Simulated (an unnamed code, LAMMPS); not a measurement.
**Liquid hydrogen fluoride at 293 K (116 atoms) in motion**

Wanted: a short trajectory of liquid hydrogen fluoride at 293 K (116 atoms) with its pair distributions.

Method: Kohn-Sham DFT, PBE, PAW (set soft_2), plane waves, in the unnamed code.

### 1. Set-up

The cell holds 116 atoms: 58 F and 58 H. Cell: a = 12.400 Å, b = 12.400 Å, c = 12.400 Å, α = 90.0°, β = 90.0°, γ = 90.0°. 58 hydrogen fluoride placed at random, at 1.01 g/cm³; overlaps pushed apart, then 10 ps at 393 K with a harmonic two-site HF with charges of 0.5 e and a 12-6 site on F. Snapshot after 20 ps at 293 K and fixed volume.

Before any run, some limits are plain. The network of bonds at the start is that of the classical potential that made the cell, and needn't be the one that DFT or experiment would give. Only the Γ point is sampled, in a cell whose shortest periodic width is 12 Å.

### 2. How the cell was made

A classical potential supplies the starting structure, since it reaches far longer times than DFT.

This step: classical MD, a harmonic two-site HF with charges of 0.5 e and a 12-6 site on F (LAMMPS 22 Jul 2025 - Update 4).

Contents of in.lmp:

```
# liquid hydrogen fluoride
units real
atom_style full
boundary p p p
bond_style harmonic
angle_style harmonic
dihedral_style opls
improper_style harmonic
special_bonds lj 0 0 0.5 coul 0 0 0.75
read_data data.lmp
neigh_modify delay 0 every 1 check yes one 4000
comm_modify cutoff 12.0
timestep 0.5
thermo_style custom step time temp pe press density
thermo_modify norm yes
# push overlapping molecules apart
pair_style soft 2.6
pair_coeff * * 0.0
variable a equal ramp(1,60)
fix ad all adapt 1 pair soft a * * v_a
velocity all create 393 68687 mom yes dist gaussian
fix lim all nve/limit 0.03
fix lan all langevin 393 393 50 68688 zero yes
thermo 1000
run 3000 post no
unfix ad
pair_style lj/cut/coul/long 9.0
pair_modify mix arithmetic tail yes
pair_coeff 1 1 0.1200 2.8300   # F
pair_coeff 2 2 0.0000 1.0000   # H
kspace_style pppm 1.0e-4
thermo 100
minimize 1e-5 1e-3 300 3000
reset_timestep 0
# [... 14 lines left out ...]
compute msd all msd com yes
thermo 5000
fix md all nvt temp 293 293 100
run 20000 post no
print "== T293: mean square displacement over the hold $(c_msd[4]:%.2f) A^2"
unfix md
uncompute msd
write_dump all custom T293.dump id type xs ys zs modify sort id
```

Run with:

```console
$ lmp -in in.lmp -log none -nocite
```

Numbers of over 12 decimals in the logs are rounded to 6 here.

What it wrote:

```text
LAMMPS (22 Jul 2025 - Update 4)
Reading data file ...
  orthogonal box = (0 0 0) to (12.40002 12.40002 12.40002)
  116 atoms
  orthogonal box = (0 0 0) to (12.40002 12.40002 12.40002)
  58 bonds
   Step          Time           Temp          PotEng         Press         Density
         0   0              393            0.16240205    -11904.891      1.010599
      1000   500            413.93416      0.3040992      10786.186      1.010599
      2000   1000           450.90531      0.42089822     11747.877      1.010599
      3000   1500           430.09799      0.35615452     9665.2734      1.010599
[... 29 lines left out ...]
   Step          Time           Temp          PotEng         Press         Density
[... 4 lines left out ...]
   Step          Time           Temp          PotEng         Press         Density
[... 2 lines left out ...]
     25000   24000          282.84473     -5.8314644      9641.5703      1.010599
     30000   29000          303.38551     -5.9417724      4746.9674      1.010599
     35000   34000          271.91591     -5.8726939     -1749.5697      1.010599
     37000   36000          298.50472     -5.8374268     -4926.4165      1.010599
== T293: mean square displacement over the hold 21.53 A^2
```

The input also reads data.lmp (atoms, bonds and types; not printed here).

### 3. Single point at the start

A single point comes first, to see the forces before anything moves.

Contents of input.yaml:

```yaml
crystal:
  lattice:
    - [12.40002, 0.0, 0.0]
    - [0.0, 12.40002, 0.0]
    - [0.0, 0.0, 12.40002]
  atoms:
    - { symbol: F, position: [0.19821, 0.4045, 0.98218] }
    - { symbol: H, position: [0.13643, 0.36633, 0.01418] }
    - { symbol: F, position: [0.01854, 0.87081, 0.70759] }
    - { symbol: H, position: [0.04047, 0.80529, 0.73798] }
    - { symbol: F, position: [0.05824, 0.32521, 0.37308] }
    - { symbol: H, position: [0.102, 0.26262, 0.36237] }
    - { symbol: F, position: [0.19679, 0.10923, 0.98463] }
    - { symbol: H, position: [0.27305, 0.12969, 0.98029] }
    - { symbol: F, position: [0.95996, 0.5901, 0.9289] }
    - { symbol: H, position: [0.9249, 0.54629, 0.87343] }
    - { symbol: F, position: [0.57751, 0.7272, 0.49837] }
    - { symbol: H, position: [0.5648, 0.70936, 0.57356] }
    - { symbol: F, position: [0.66204, 0.23886, 0.16009] }
    - { symbol: H, position: [0.70429, 0.20899, 0.21977] }
    - { symbol: F, position: [0.99335, 0.66822, 0.46723] }
    - { symbol: H, position: [0.99322, 0.69791, 0.39434] }
    - { symbol: F, position: [0.23692, 0.85964, 0.51875] }
    - { symbol: H, position: [0.27867, 0.8345, 0.57506] }
    - { symbol: F, position: [0.24413, 0.59992, 0.65299] }
    - { symbol: H, position: [0.28459, 0.56427, 0.59719] }
    - { symbol: F, position: [0.72713, 0.46253, 0.54426] }
    - { symbol: H, position: [0.7935, 0.45874, 0.49663] }
    - { symbol: F, position: [0.47756, 0.34598, 0.76838] }
    - { symbol: H, position: [0.45834, 0.27834, 0.74423] }
    - { symbol: F, position: [0.00596, 0.75085, 0.30455] }
    - { symbol: H, position: [0.02238, 0.82782, 0.301] }
    - { symbol: F, position: [0.36694, 0.46484, 0.25415] }
    - { symbol: H, position: [0.30585, 0.49246, 0.21955] }
    - { symbol: F, position: [0.16955, 0.18024, 0.3668] }
    - { symbol: H, position: [0.20891, 0.11456, 0.38963] }
    - { symbol: F, position: [0.34286, 0.80272, 0.0452] }
    - { symbol: H, position: [0.2801, 0.81089, 0.00463] }
    - { symbol: F, position: [0.2768, 0.26711, 0.5389] }
    - { symbol: H, position: [0.31535, 0.29707, 0.47608] }
    - { symbol: F, position: [0.74504, 0.08213, 0.65993] }
    - { symbol: H, position: [0.81113, 0.10998, 0.67637] }
    - { symbol: F, position: [0.36288, 0.17684, 0.98169] }
    - { symbol: H, position: [0.42795, 0.21605, 0.98912] }
    - { symbol: F, position: [0.57864, 0.70552, 0.69628] }
    - { symbol: H, position: [0.55548, 0.64747, 0.74045] }
    - { symbol: F, position: [0.06338, 0.93286, 0.27974] }
    - { symbol: H, position: [0.09746, 0.98255, 0.22746] }
    - { symbol: F, position: [0.68132, 0.91123, 0.19962] }
    - { symbol: H, position: [0.67377, 0.86204, 0.25724] }
    - { symbol: F, position: [0.57485, 0.0427, 0.88158] }
    - { symbol: H, position: [0.60015, 0.02822, 0.95619] }
    - { symbol: F, position: [0.53869, 0.251, 0.01653] }
    - { symbol: H, position: [0.59152, 0.25274, 0.07873] }
    - { symbol: F, position: [0.8609, 0.37259, 0.08461] }
    - { symbol: H, position: [0.78676, 0.40149, 0.07595] }
    - { symbol: F, position: [0.42606, 0.17323, 0.71564] }
    - { symbol: H, position: [0.40166, 0.11676, 0.67544] }
    - { symbol: F, position: [0.68809, 0.81596, 0.89048] }
    - { symbol: H, position: [0.62558, 0.78254, 0.91588] }
    - { symbol: F, position: [0.52665, 0.46279, 0.53985] }
    - { symbol: H, position: [0.60425, 0.47068, 0.54256] }
    - { symbol: F, position: [0.63615, 0.99978, 0.04935] }
    - { symbol: H, position: [0.65503, 0.95806, 0.11332] }
    - { symbol: F, position: [0.83665, 0.08625, 0.45948] }
    - { symbol: H, position: [0.88555, 0.04127, 0.50392] }
    - { symbol: F, position: [0.64531, 0.78828, 0.33352] }
    - { symbol: H, position: [0.60755, 0.76265, 0.39944] }
    - { symbol: F, position: [0.03502, 0.33169, 0.03786] }
    - { symbol: H, position: [0.95859, 0.33842, 0.051] }
    - { symbol: F, position: [0.26294, 0.0112, 0.40584] }
    - { symbol: H, position: [0.26464, 0.94938, 0.45292] }
    - { symbol: F, position: [0.07611, 0.23759, 0.60395] }
    - { symbol: H, position: [0.14605, 0.25509, 0.57711] }
    - { symbol: F, position: [0.36613, 0.34122, 0.39398] }
    - { symbol: H, position: [0.36684, 0.38161, 0.32786] }
    - { symbol: F, position: [0.19421, 0.82036, 0.93075] }
    - { symbol: H, position: [0.12393, 0.84542, 0.92106] }
    - { symbol: F, position: [0.02151, 0.90356, 0.92766] }
    - { symbol: H, position: [0.95238, 0.89035, 0.8896] }
    - { symbol: F, position: [0.92098, 0.16045, 0.70782] }
    - { symbol: H, position: [0.99183, 0.18321, 0.67753] }
    - { symbol: F, position: [0.70018, 0.45264, 0.03892] }
    - { symbol: H, position: [0.63062, 0.47277, 0.01342] }
    [... 32 atom lines left out ...]
    - { symbol: F, position: [0.9135, 0.50547, 0.78311] }
    - { symbol: H, position: [0.93172, 0.52785, 0.71019] }
    - { symbol: F, position: [0.92534, 0.5664, 0.6019] }
    - { symbol: H, position: [0.95709, 0.6104, 0.54361] }
    - { symbol: F, position: [0.4945, 0.94001, 0.75184] }
    - { symbol: H, position: [0.54096, 0.98334, 0.79995] }
kpoints:
  mp_grid: { grid: [1, 1, 1] }
hamiltonian:
  xc: pbe
scf:
  occupations: { method: gaussian, width: 0.05 }
output:
  forces: true
```

Run with:

```console
$ dft run input.yaml --threads 4 --pin off --max-ram 8192MiB --backend cpu --events-out ev --progress --plain --runs-dir out
```

What it wrote:

```text
Engine: dft, aarch64-unknown-linux-gnu
Pseudopotentials: kind: paw
Pseudopotential: F, paw, valence charge 7, recommended cutoff 420 eV (normal), F.paw
Pseudopotential: H, paw, valence charge 1, recommended cutoff 420 eV (normal), H.paw
[... 5 lines on functional and potentials left out ...]
Crystal: 116 atoms, lattice volume = 1906.633 Å³
Basis set: ecut = 420 eV, 37385 PW (Γ), exchange–correlation on 180×180×180 points (8 copies of the dense FFT grid, shifted against one another)
Bands: 348, of which v1, the nominal top of the filled ones, is band 232 counted from 1 (231 counted from 0)
Symmetry: 1 space group operations
Space group: P1 (ITA 1), of the structure as read, at distance tolerance 1.2e-4 Å
k-points: 1
[... 5 lines on functional and potentials left out ...]
Initial density: superposition of atomic densities (neutral atoms: chi_scale 0, normalization atom), corrected by the library's trained network
Initial wavefunctions: pseudopotential atomic-orbital guess
Functional: x = pbe(κ = 0.804, μ = 0.219515), c = pbe(β = 0.066725)
SCF iter   1: F=—  HF=-47817.356194 eV  |F-HF|=—  |Δ(HF+E_count)|=         —  Δρ=4.00e-3  dr2=2.57e-1  ethr=1.77e-3  ⟨swp⟩=5.0  Hψ=1312  notcnv=0  defer=98
preconditioner: auto → Resta (q_TF=auto, 2.156 Å⁻¹)  ε∞=1.9  [insulator: Δε(μ)=6.750 eV  Ē_g=19.653 eV  σ=0.050 eV  W_gap=1.00  n_scr=340 (ndim 8)  ℏωp=18.3 eV  f_vac=0.500  D(μ)=0.00/eV (n_scr^D=0)  ε∞_Penn≈1.9]
SCF iter   2: F=—  HF=-47817.276860 eV  |F-HF|=—  |Δ(HF+E_count)|=   7.93e-2  Δρ=1.73e-3  dr2=5.56e-2  ethr=5.54e-5  ⟨swp⟩=2.0  Hψ=554  notcnv=0  defer=109
SCF iter   3: F=—  HF=-47817.274485 eV  |F-HF|=—  |Δ(HF+E_count)|=   2.37e-3  Δρ=6.81e-4  dr2=1.20e-2  ethr=1.20e-5  ⟨swp⟩=2.0  Hψ=420  notcnv=0  defer=30
automatic band count: iteration 3 solves 269 bands in place of 348: the levels show a gap, and the empty bands left out lie too high to hold charge; the band table lists the bands solved (type scf.n_extra_bands for more)
SCF iter   4: F=—  HF=-47817.271343 eV  |F-HF|=—  |Δ(HF+E_count)|=   3.14e-3  Δρ=2.29e-4  dr2=9.94e-4  ethr=2.59e-6  ⟨swp⟩=2.0  Hψ=462  notcnv=0  defer=30
SCF iter   5: F=—  HF=-47817.270806 eV  |F-HF|=—  |Δ(HF+E_count)|=   5.37e-4  Δρ=1.16e-4  dr2=1.61e-4  ethr=2.14e-7  ⟨swp⟩=3.0  Hψ=460  notcnv=0  defer=30
SCF iter   6: F=—  HF=-47817.270746 eV  |F-HF|=—  |Δ(HF+E_count)|=   6.01e-5  Δρ=3.68e-5  dr2=1.59e-5  ethr=3.47e-8  ⟨swp⟩=2.0  Hψ=456  notcnv=0  defer=30
SCF iter   7: F=—  HF=-47817.274143 eV  |F-HF|=—  |Δ(HF+E_count)|=   3.40e-3  Δρ=9.85e-6  dr2=1.50e-6  ethr=3.43e-9  ⟨swp⟩=3.0  Hψ=486  notcnv=0  defer=30
SCF iter   8: F=—  HF=-47817.274144 eV  |F-HF|=—  |Δ(HF+E_count)|=   5.21e-7  Δρ=4.57e-6  dr2=2.54e-7  ethr=3.23e-10  ⟨swp⟩=3.0  Hψ=477  notcnv=0  defer=30
SCF iter   9: F=-47817.274144 eV  HF=-47817.274144 eV  |F-HF|=2.52e-8  |Δ(HF+E_count)|=   5.73e-8  Δρ=1.30e-6  dr2=2.65e-8  ethr=2.16e-11  ⟨swp⟩=5.0  Hψ=958  notcnv=0
SCF 1 converged in 9 iterations: F = -47817.274144 eV  dr2 = 2.65e-8
  greatest PAW one-centre occupation: 0.931 electrons in one spin orbital (limit 2), on the F atom at site 30 (counted from 0), in its partial waves of l = 0
SCF converged after 9 iterations
Free energy (F): -47817.274144 eV
Harris-Foulkes:  -47817.274144 eV  (|F-HF|=2.52e-8)
Internal energy: -47817.274144 eV  (E = F + TS)
E sigma→0 (E₀):  -47817.274144 eV
Fermi energy:    -2.113852 eV
--- Per-component energies (eV) ---
  E_band       = -6094.195411
  E_kinetic    = 12738.670185
  E_local      = -60059.376280  (includes V_loc(G=0)·N_el)
  E_nonlocal   = 4372.471706
  E_hartree    = 23647.857704
  E_xc         = -5100.296078
  E_vxc        = -6541.457854  (∫ρ·V_xc dr)
  E_paw        = -11688.045110  (= ΣΔE_a)
  E_vpaw       = -3900.269295  (= ΣTr[D̂ρ^β])
  E_aug_tail   = 0.060746  (compensation charges beyond the density's cutoff)
  E_ewald      = -11728.617016
  E_smearing   = -0.000000  (= −TS)
  E_closure    = -0.000000  (closes the sum)
  Σ components = -47817.274144   (vs F -47817.274144, Δ=0.00e0)
--- Forces (eV/Å), atoms counted from 1 ---
  atom   1  F     -0.52249646    -1.15457782    -0.41574713
  atom   2  H     -0.47378076     0.40919081    -0.00893670
  atom   3  F      0.03304584     1.11736405    -0.17376377
  atom   4  H      0.52848905    -1.43962764    -0.19447051
  atom   5  F     -1.11073998     1.59974413    -0.00605596
  atom   6  H     -0.01283238    -0.37878319     0.22264234
  atom   7  F     -1.01394661    -0.32976735    -0.66511030
  atom   8  H     -0.61258518    -0.04027564     0.15026822
  atom   9  F     -0.66812849     1.30558326     1.61950416
  atom  10  H      0.47971970     0.10958480    -0.57000727
  atom  11  F     -0.46053198    -0.36471536     0.23540626
  atom  12  H      0.22123953     0.15030712     0.46274467
  atom  13  F      0.39923530     0.30945687     0.43882594
  atom  14  H     -0.05403307    -0.17023038     0.01498778
[...]
atom 115  F      0.14323027    -0.17248372    -0.45536555
  atom 116  H     -0.31855197    -0.31608355     0.43622783
  max |Σ_I F_I| component: 4.29e-5 eV/Å
```

The job ended after 11 s (4 threads of Arm Neoverse V2, shared host; peak memory 2.1 GiB; 41 s of CPU time).

Reading the cycles: dr2 is the Hartree energy of the density residual (eV), the measure of convergence; HF is the Harris–Foulkes estimate of the energy, which meets the free energy F at convergence.

The run gave:

* free energy: -47817.2741 eV
* free energy per atom: -412.2179 eV/atom
* SCF cycles: 9
* r.m.s. force component: 0.7668 eV/Å
* longest force: 3.262 eV/Å
* Fermi energy: -2.114 eV

The r.m.s. force component of 0.77 eV/Å sets the starting point.

Length of the force by element:

```
element  coordination  atoms  mean length of the force (eV/Å)  spread  least  most
      F           all     58                             1.28   0.648  0.240  3.26
      H           all     58                             1.00   0.678  0.115  2.95
```

(Part 1 of 3 ends here.)

[Logs are printed without paths, hosts, clocks, repeated set-up lines and the standing remarks that a program may print on its own settings, such as how far it seeks lower states.]

[Hosts, paths, dates, database ids (printed as entryN), source tags and the programs' standing remarks are cut or masked in the printed files.]
